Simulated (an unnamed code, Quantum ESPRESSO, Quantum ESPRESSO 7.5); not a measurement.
# Band offsets of the GaSb/InAs(110) superlattice, 5 + 5 layers, a = 6.081 Å

Aim: valence and conduction offsets of the GaSb/InAs(110) superlattice, 5 + 5 layers, a = 6.081 Å from the line-up of mean potentials.

Main program and level: Quantum ESPRESSO 7.5; plane-wave DFT, LDA, GBRV ultrasoft pseudopotentials (cross-check by the unnamed code with PAW datasets).

Report form: the programs' logs are mostly left out.

### Step 1. The structure

The cell holds 20 atoms: 5 Ga, 5 Sb, 5 In and 5 As. Its edges and angles: a = 6.081 Å, b = 4.300 Å, c = 21.500 Å, α = 90.0°, β = 90.0°, γ = 90.0°. Regions: GaSb, 10 atoms (5 Ga and 5 Sb); InAs, 10 atoms (5 In and 5 As). The structure's axis is c.

### Step 2. The superlattice in the unnamed code, atoms held

The atoms stay on the ideal cubic sites, so that each half of the superlattice is the very crystal whose bulk edges are computed below.

input.yaml reads:

```yaml
crystal:
  lattice:
    - [6.081, 0.0, 0.0]
    - [0.0, 4.2999163364, 0.0]
    - [0.0, 0.0, 21.499581682]
  atoms:
    - { symbol: Ga, position: [0.0, 0.0, 0.0] }
    - { symbol: Sb, position: [0.25, 0.5, 0.0] }
    - { symbol: Ga, position: [0.5, 0.5, 0.1] }
    - { symbol: Sb, position: [0.75, 0.0, 0.1] }
    - { symbol: Ga, position: [0.0, 0.0, 0.2] }
    - { symbol: Sb, position: [0.25, 0.5, 0.2] }
    - { symbol: Ga, position: [0.5, 0.5, 0.3] }
    - { symbol: Sb, position: [0.75, 0.0, 0.3] }
    - { symbol: Ga, position: [0.0, 0.0, 0.4] }
    - { symbol: Sb, position: [0.25, 0.5, 0.4] }
    - { symbol: In, position: [0.5, 0.5, 0.5] }
    - { symbol: As, position: [0.75, 0.0, 0.5] }
    - { symbol: In, position: [0.0, 0.0, 0.6] }
    - { symbol: As, position: [0.25, 0.5, 0.6] }
    - { symbol: In, position: [0.5, 0.5, 0.7] }
    - { symbol: As, position: [0.75, 0.0, 0.7] }
    - { symbol: In, position: [0.0, 0.0, 0.8] }
    - { symbol: As, position: [0.25, 0.5, 0.8] }
    - { symbol: In, position: [0.5, 0.5, 0.9] }
    - { symbol: As, position: [0.75, 0.0, 0.9] }
kpoints:
  mp_grid: { grid: [6, 8, 1] }
hamiltonian:
  xc: lda
scf:
  occupations: { method: fermi_dirac, width: 0.02 }
  convergence: { dr2_threshold: 1.0e-08 }
output:
  eigenvalues: true
  write_potential: true
  write_density: true
  volumetric_format: npy
checkpoint:
  write: relax.run
  compress: false
  write_wavefunctions: false
```

The run is started by

```console
> dft run input.yaml --threads 4 --pin off --max-ram 16384MiB --backend cpu --events-out ev --progress --plain --runs-dir out
```

It took 84 s on 4 threads of Arm Neoverse V1, shared host; peak memory 2.8 GiB.

This step gave:

```
free energy             : -101370.9932 eV
energy at zero smearing : -101370.9924 eV
smearing term TS        : 0.001593 eV
Fermi energy            : 7.497 eV
gap by band count       : 0.02066 eV
symmetry operations     : 4
```

### Step 3. Ground state of bulk GaSb

Each bulk is run alone at the common lattice constant, to place its band edges against its own mean potential.

Level of this step: plane-wave DFT, LDA, GBRV ultrasoft pseudopotentials (Quantum ESPRESSO 7.5).

System of this step: GaSb, zinc blende at a = 6.081 Å. The structure is cubic, space group F-43m (No. 216). The conventional cell has a = 6.081 Å, b = 6.081 Å, c = 6.081 Å, α = 90.00°, β = 90.00°, γ = 90.00°. Nearest to Ga lie 4 Sb at 2.63 Å. Nearest to Sb lie 4 Ga at 2.63 Å. Farther neighbours are not listed.

a.in reads:

```
&control
  prefix = 'a'
  outdir = './out'
  pseudo_dir = './pseudo'
  calculation = 'scf'
  tprnfor = .true.
/
&system
  ibrav = 0
  nat = 4
  ntyp = 2
  ecutwfc = 40
  ecutrho = 200
  occupations = 'smearing'
  smearing = 'fd'
  degauss = 0.002
/
&electrons
  conv_thr = 1e-07
  mixing_beta = 0.5
  electron_maxstep = 120
/
ATOMIC_SPECIES
  Ga  69.7230  ga_lda_v1.4.uspp.F.UPF
  Sb  121.7600  sb_lda_v1.4.uspp.F.UPF
CELL_PARAMETERS angstrom
  6.08100000000000 0.00000000000000 0.00000000000000
  0.00000000000000 4.29991633639540 0.00000000000000
  0.00000000000000 0.00000000000000 4.29991633639540
ATOMIC_POSITIONS crystal
  Ga  0.000000000000 0.000000000000 0.000000000000
  Sb  0.250000000000 0.500000000000 0.000000000000
  Ga  0.500000000000 0.500000000000 0.500000000000
  Sb  0.750000000000 0.000000000000 0.500000000000
K_POINTS automatic
  6 8 8 0 0 0
```

The run is started by

```console
> OMP_NUM_THREADS=1 mpirun -n 4 pw.x -nk 4 -in a.in > a.out
```

This step gave:

| Item | Value |
| --- | --- |
| free energy | -16314.8361 eV |
| energy at zero smearing | -16314.8359 eV |
| Fermi energy | 8.204 eV |

The run needed 12 iterations to bring the estimated error under 1e-07 Ry.

### Step 4. Band structure of bulk GaSb

The density is frozen and the levels are solved along a path.

a.bands.in is the input of step 3 with these lines changed:

```diff
@@ -1,7 +1,6 @@
 &control
-  prefix = 'a'
+  prefix = 'a.bands'
   outdir = './out'
   pseudo_dir = './pseudo'
-  calculation = 'scf'
-  tprnfor = .true.
+  calculation = 'bands'
 /
@@ -16,2 +15,3 @@
   degauss = 0.002
+  nbnd = 42
 /
@@ -34,3 +34,9 @@
   Sb  0.750000000000 0.000000000000 0.500000000000
-K_POINTS automatic
-  6 8 8 0 0 0
+K_POINTS crystal_b
+6
+  0.0000000000 0.0000000000 0.0000000000 20
+  1.0000000000 0.0000000000 0.0000000000 1
+  0.0000000000 0.0000000000 0.0000000000 20
+  0.5000000000 0.0000000000 0.5000000000 1
+  0.0000000000 0.0000000000 0.0000000000 20
+  0.0000000000 0.5000000000 0.5000000000 1
```

The run is started by

```console
> cp -r out/a.save out/a.bands.save
> cp out/a.xml out/a.bands.xml
> OMP_NUM_THREADS=1 mpirun -n 4 pw.x -nk 4 -in a.bands.in > a.bands.out
```

This step gave:

| Quantity | Value |
| --- | --- |
| valence top, on the run's zero | 8.178 eV |
| conduction bottom, on the run's zero | 8.178 eV |

Band numbers count within the set of bands kept for display; the cell holds two formula units, so the X point along 001 folds onto the zone centre. The electronic bands at the labelled points (eV, zero at the Fermi level; # counts the bands kept):

```tsv
point	#3	#4	#5	#6	#7	#8	#9	#10
L	-1.20	-1.20	-1.20	-1.20	0.30	0.30	3.73	3.73
halfway	-3.20	-2.06	-0.74	-0.74	0.71	1.50	3.63	3.63
Γ	-2.66	-0.07	-0.03	-0.03	-0.03	0.80	1.12	2.75
halfway	-3.46	-3.24	-1.73	-1.73	1.16	2.64	3.66	4.25
X	-2.66	-2.66	-2.66	-2.66	0.80	0.80	1.12	1.12
```

By band count these two levels touch or overlap: there is no gap, and they are no band edges.

### Step 5. Potential by pp.x of bulk GaSb

plot_num = 11 writes the bare and Hartree potential, whose mean serves as the common reference.

a.pot.in reads:

```
&inputpp
  prefix = 'a'
  outdir = './out'
  filplot = 'a.pot.dat'
  plot_num = 11
/
```

The run is started by

```console
> OMP_NUM_THREADS=1 mpirun -n 4 pp.x -in a.pot.in > a.pot.out
```

Electrostatic potential energy of an electron; zero at the Fermi level. The potential energy, planar mean by z:

z (Å), potential energy, planar mean (eV) and a bar from the least value:
```
     0.00      -8.91 
     0.21      -8.04 ###
     0.43      -5.73 ##########
     0.64      -2.78 ####################
     0.75      -1.46 ########################
     0.97       0.12 #############################
     1.18       0.12 #############################
     1.40      -1.46 ########################
     1.61      -4.26 ###############
     1.83      -7.03 ######
     2.04      -8.69 #
     2.15      -8.91 
     2.36      -8.04 ###
     2.58      -5.73 ##########
     2.79      -2.78 ####################
     3.01      -0.47 ###########################
     3.22       0.31 ##############################
     3.44      -0.47 ###########################
     3.55      -1.46 ########################
     3.76      -4.26 ###############
     3.98      -7.03 ######
     4.19      -8.69 #
```

### Step 6. Planar and running averages of bulk GaSb

average.x takes the planar mean and smooths it over a window of one repeat.

a.avg.in reads:

```
1
a.pot.dat
1.0
40
3
8.1256642346
```

The run is started by

```console
> OMP_NUM_THREADS=1 average.x < a.avg.in > a.avg.out
```

Numbers from this step:

```
average.x's running mean over the crystal, on the run's own zero                  : 3.939 eV
mean potential by an exact Fourier window over the crystal, on the run's own zero : 3.939 eV
```

Electrostatic potential energy of an electron; zero at the Fermi level; window 4.2999 Å. The potential energy, running mean stays at -4.26 eV for z from 0 to 4.19 Å.

### Step 7. Ground state of bulk InAs

System of this step: InAs, zinc blende at a = 6.081 Å. The structure is cubic, space group F-43m (No. 216). Conventional cell: a = 6.081 Å, b = 6.081 Å, c = 6.081 Å, α = 90.00°, β = 90.00°, γ = 90.00°. Nearest to In lie 4 As at 2.63 Å. Nearest to As lie 4 In at 2.63 Å. Farther neighbours are not listed.

b.in reads:

```
&control
  prefix = 'b'
  outdir = './out'
  pseudo_dir = './pseudo'
  calculation = 'scf'
  tprnfor = .true.
/
&system
  ibrav = 0
  nat = 4
  ntyp = 2
  ecutwfc = 40
  ecutrho = 200
  occupations = 'smearing'
  smearing = 'fd'
  degauss = 0.002
/
&electrons
  conv_thr = 1e-07
  mixing_beta = 0.5
  electron_maxstep = 120
/
ATOMIC_SPECIES
  In  114.8180  in_lda_v1.4.uspp.F.UPF
  As  74.9216  as_lda_v1.uspp.F.UPF
CELL_PARAMETERS angstrom
  6.08100000000000 0.00000000000000 0.00000000000000
  0.00000000000000 4.29991633639540 0.00000000000000
  0.00000000000000 0.00000000000000 4.29991633639540
ATOMIC_POSITIONS crystal
  In  0.000000000000 0.000000000000 0.000000000000
  As  0.250000000000 0.500000000000 0.000000000000
  In  0.500000000000 0.500000000000 0.500000000000
  As  0.750000000000 0.000000000000 0.500000000000
K_POINTS automatic
  6 8 8 0 0 0
```

The run is started by

```console
> OMP_NUM_THREADS=1 mpirun -n 4 pw.x -nk 4 -in b.in > b.out
```

Read from the output:

- free energy: -4706.1180 eV
- energy at zero smearing: -4706.1178 eV
- Fermi energy: 6.147 eV

### Step 8. Band structure of bulk InAs

b.bands.in is the input of step 7 with these lines changed:

```diff
@@ -1,7 +1,6 @@
 &control
-  prefix = 'b'
+  prefix = 'b.bands'
   outdir = './out'
   pseudo_dir = './pseudo'
-  calculation = 'scf'
-  tprnfor = .true.
+  calculation = 'bands'
 /
@@ -16,2 +15,3 @@
   degauss = 0.002
+  nbnd = 26
 /
@@ -34,3 +34,9 @@
   As  0.750000000000 0.000000000000 0.500000000000
-K_POINTS automatic
-  6 8 8 0 0 0
+K_POINTS crystal_b
+6
+  0.0000000000 0.0000000000 0.0000000000 20
+  1.0000000000 0.0000000000 0.0000000000 1
+  0.0000000000 0.0000000000 0.0000000000 20
+  0.5000000000 0.0000000000 0.5000000000 1
+  0.0000000000 0.0000000000 0.0000000000 20
+  0.0000000000 0.5000000000 0.5000000000 1
```

The run is started by

```console
> cp -r out/b.save out/b.bands.save
> cp out/b.xml out/b.bands.xml
> OMP_NUM_THREADS=1 mpirun -n 4 pw.x -nk 4 -in b.bands.in > b.bands.out
```

Read from the output:

| Quantity | Value |
| --- | --- |
| valence top, on the run's zero | 6.121 eV |
| conduction bottom, on the run's zero | 6.121 eV |

Band numbers count within the set of bands kept for display; the cell holds two formula units, so the X point along 001 folds onto the zone centre. The electronic bands at the labelled points (eV, zero at the Fermi level; # counts the bands kept):

```tsv
point	#3	#4	#5	#6	#7	#8	#9	#10
L	-1.01	-1.01	-1.01	-1.01	0.71	0.71	4.57	4.57
halfway	-2.75	-1.76	-0.60	-0.59	1.00	2.12	4.04	4.49
Γ	-2.33	-0.57	-0.03	-0.03	-0.03	1.42	1.91	3.78
halfway	-2.95	-2.87	-1.44	-1.44	2.12	2.56	4.00	4.18
X	-2.33	-2.33	-2.33	-2.33	1.42	1.42	1.91	1.91
```

By band count these two levels touch or overlap: there is no gap, and they are no band edges.

### Step 9. Electrostatic potential of bulk InAs

b.pot.in reads:

```
&inputpp
  prefix = 'b'
  outdir = './out'
  filplot = 'b.pot.dat'
  plot_num = 11
/
```

The run is started by

```console
> OMP_NUM_THREADS=1 mpirun -n 4 pp.x -in b.pot.in > b.pot.out
```

### Step 10. Macroscopic average of bulk InAs

b.avg.in reads:

```
1
b.pot.dat
1.0
40
3
8.1256642346
```

The run is started by

```console
> OMP_NUM_THREADS=1 average.x < b.avg.in > b.avg.out
```

Numbers from this step:

```
average.x's running mean over the crystal, on the run's own zero                  : 7.573 eV
mean potential by an exact Fourier window over the crystal, on the run's own zero : 7.573 eV
```

### Step 11. SCF with pw.x of the superlattice

The superlattice gives the step of the mean potential between the two crystals; (110) layers are neutral, so no field builds up.

System of this step: GaSb/InAs(110) superlattice, 5 + 5 layers, a = 6.081 Å. The cell holds 20 atoms: 5 Ga, 5 Sb, 5 In and 5 As. Its edges and angles: a = 6.081 Å, b = 4.300 Å, c = 21.500 Å, α = 90.0°, β = 90.0°, γ = 90.0°. Regions: GaSb, 10 atoms (5 Ga and 5 Sb); InAs, 10 atoms (5 In and 5 As). The structure's axis is c.

ab.in reads:

```
&control
  prefix = 'ab'
  outdir = './out'
  pseudo_dir = './pseudo'
  calculation = 'scf'
  tprnfor = .true.
/
&system
  ibrav = 0
  nat = 20
  ntyp = 4
  ecutwfc = 40
  ecutrho = 200
  occupations = 'smearing'
  smearing = 'fd'
  degauss = 0.002
/
&electrons
  conv_thr = 1e-07
  mixing_beta = 0.5
  electron_maxstep = 120
/
ATOMIC_SPECIES
  Ga  69.7230  ga_lda_v1.4.uspp.F.UPF
  Sb  121.7600  sb_lda_v1.4.uspp.F.UPF
  In  114.8180  in_lda_v1.4.uspp.F.UPF
  As  74.9216  as_lda_v1.uspp.F.UPF
CELL_PARAMETERS angstrom
  6.08100000000000 0.00000000000000 0.00000000000000
  0.00000000000000 4.29991633640000 0.00000000000000
  0.00000000000000 0.00000000000000 21.49958168200000
ATOMIC_POSITIONS crystal
  Ga  0.000000000000 0.000000000000 0.000000000000
  Sb  0.250000000000 0.500000000000 0.000000000000
  Ga  0.500000000000 0.500000000000 0.100000000000
  Sb  0.750000000000 0.000000000000 0.100000000000
  Ga  0.000000000000 0.000000000000 0.200000000000
  Sb  0.250000000000 0.500000000000 0.200000000000
  Ga  0.500000000000 0.500000000000 0.300000000000
  Sb  0.750000000000 0.000000000000 0.300000000000
  Ga  0.000000000000 0.000000000000 0.400000000000
  Sb  0.250000000000 0.500000000000 0.400000000000
  In  0.500000000000 0.500000000000 0.500000000000
  As  0.750000000000 0.000000000000 0.500000000000
  In  0.000000000000 0.000000000000 0.600000000000
  As  0.250000000000 0.500000000000 0.600000000000
  In  0.500000000000 0.500000000000 0.700000000000
  As  0.750000000000 0.000000000000 0.700000000000
  In  0.000000000000 0.000000000000 0.800000000000
  As  0.250000000000 0.500000000000 0.800000000000
  In  0.500000000000 0.500000000000 0.900000000000
  As  0.750000000000 0.000000000000 0.900000000000
K_POINTS automatic
  6 8 1 0 0 0
```

The run is started by

```console
> OMP_NUM_THREADS=1 mpirun -n 4 pw.x -nk 2 -in ab.in > ab.out
```

Numbers from this step:

```
free energy             : -52551.9507 eV
energy at zero smearing : -52551.9495 eV
Fermi energy            : 7.186 eV
```

Routines nest. By routine:

```tsv
routine	calls
PWSCF	1
electrons	1
c_bands	32
cegterg	334
h_psi	2674
fftw	481514
vloc_psi	2674
calbec	3034
h_psi:calbec	2674
add_vuspsi	2674
s_psi	2674
sum_band	32
cdiaghg	2664
newd	33
```

The run needed 32 iterations to bring the estimated error under 1e-07 Ry; the largest force on any atom, held or free, is 1.20 eV/Å.

### Step 12. Electrostatic potential of the superlattice

ab.pot.in reads:

```
&inputpp
  prefix = 'ab'
  outdir = './out'
  filplot = 'ab.pot.dat'
  plot_num = 11
/
```

The run is started by

```console
> OMP_NUM_THREADS=1 mpirun -n 4 pp.x -in ab.pot.in > ab.pot.out
```

Electrostatic potential energy in the ca plane at fractional y = 0.000, with atoms of Ga and Sb and As and In within 0.2 Å of it. With pseudopotentials it is smooth inside the atoms' cores, unlike the true potential.

Values in eV, 9 rows by 16 columns, each cell a mean:
```
-35  -6 -11 -11 -44  -9 -11  -5 -38 -22  -3  -4 -30 -46  -5  -5
 -3 -27 -54  -9  -4 -10 -55 -24  -3  -2  -1  -2  -5  -7  -6   4
  2 -31 -57  -9   3 -11 -59 -27   2   1   0   0   1   3  -4   6
  3  -7 -18   0   4  -1 -19  -5   3   3  -4  -4   3   4  -1  -6
  4   3   2   3   4   3   2   3   4   4   3   3   4   4   4   3
  4   4   4   4   4   4   4   4   4   4   4   4   4   4   4   4
  2   4   4   3   2   3   4   4   2   3   4   4   3   2   3   4
-10   2   4  -1 -13   0   4   2 -11  -5   3   3 -10 -18   1   4
-44  -1   2 -13 -55 -10   2  -1 -47 -29   2   2 -37 -54  -4   3
```
Columns run along c (16.0 Å, from fractional 0.00 to 0.74 of the cell; values clipped at the 3rd and 97th percentile), rows up along a (6.1 Å). Atoms in or near the plane, at fractional coordinates: Ga at (0.00, 0.00), Sb at (0.10, 0.75), Ga at (0.20, 0.00), Sb at (0.30, 0.75), Ga at (0.40, 0.00), As at (0.50, 0.75), In at (0.60, 0.00), As at (0.70, 0.75).

### Step 13. Macroscopic average of the superlattice

ab.avg.in reads:

```
1
ab.pot.dat
1.0
200
3
8.1256642346
```

The run is started by

```console
> OMP_NUM_THREADS=1 average.x < ab.avg.in > ab.avg.out
```

This step gave:

| Property | Result |
| --- | --- |
| average.x's running mean in the GaSb layers, on the run's own zero | 3.002 eV |
| slope of the running mean in the GaSb layers | 1.08e-5 eV/Å |
| mean potential by an exact Fourier window in the GaSb layers, on the run's own zero | 3.002 eV |
| average.x's running mean in the InAs layers, on the run's own zero | 8.511 eV |
| slope of the running mean in the InAs layers | -1.10e-4 eV/Å |
| mean potential by an exact Fourier window in the InAs layers, on the run's own zero | 8.511 eV |

Electrostatic potential energy of an electron; zero at the Fermi level; window 4.2999 Å. Potential energy, running mean against z:

```tsv
z (Å)	potential energy, running mean (eV)
0.0	-2.80
0.5	-4.05
1.0	-4.15
1.5	-4.17
2.0	-4.18
2.5	-4.18
3.0	-4.18
3.5	-4.18
4.0	-4.19
4.5	-4.19
5.0	-4.18
5.5	-4.18
6.0	-4.18
6.5	-4.18
7.0	-4.17
7.5	-4.15
8.0	-4.11
8.5	-3.15
9.0	-1.67
9.5	-1.44
10.0	-1.41
10.5	-0.862
11.0	0.746
11.5	1.28
12.0	1.30
12.5	1.31
13.0	1.32
13.5	1.32
14.0	1.33
14.5	1.33
15.0	1.33
15.5	1.33
16.0	1.33
16.5	1.33
17.0	1.32
17.5	1.32
18.0	1.30
18.5	1.29
19.0	0.978
19.5	-0.569
20.0	-1.39
20.5	-1.44
21.0	-1.55
```

### Step 14. Projections on atomic orbitals

projwfc.x splits the states by atom and orbital; the spilling says how much the atomic basis misses.

pdos.in reads:

```
&projwfc
  prefix = 'ab'
  outdir = './out'
  filpdos = 'pdos'
  Emin = 4.186
  Emax = 11.186
  DeltaE = 0.05
  ngauss = 0
  degauss = 0.006
/
```

The run is started by

```console
> OMP_NUM_THREADS=1 mpirun -n 4 projwfc.x -in pdos.in > pdos.out
```

This step gave:

```
spilling of the projection : 0.0011
```

Gaussian width 0.006 Ry; cut where the computed bands begin to run out. The density of states by energy, zero at the Fermi level; read off at these points:

```tsv
energy (eV)	density of states (states/eV a cell)
-3.00	8.25
-2.85	13.2
-2.80	13.4
-2.65	14.1
-2.50	15.6
-2.35	24.1
-2.20	14.8
-2.00	11.3
-1.85	14.9
-1.70	21.7
-1.55	11.5
-1.35	13.3
-1.20	14.7
-1.15	16
-1.05	8.83
-0.85	10.7
-0.70	4.38
-0.55	4.23
-0.40	3.77
-0.20	1.36
-0.05	1.25
0.00	0.964
0.10	0.0977
0.25	0.119
0.45	0.0422
0.60	1.87
0.75	1.76
0.90	4.24
1.10	3.4
1.25	4.68
1.40	10.3
1.60	10.7
1.75	14.4
1.90	17.2
2.00	19.1
2.05	16
2.25	13.5
2.40	10.8
2.55	9.02
2.70	12.6
2.90	8.22
3.05	7.95
```

[end of part 1 of 2]

[Logs are printed without paths, hosts, clocks, repeated set-up lines and the standing remarks that a program may print on its own settings, such as how far it seeks lower states.]

[Hosts, paths, dates, database ids (printed as entryN), source tags and the programs' standing remarks are cut or masked in the printed files.]

[Maps of the electrostatic potential energy from the unnamed code leave out the sawtooth potential of an applied field or a dipole correction, so their vacuum need not be flat; planar profiles and work functions include it.]
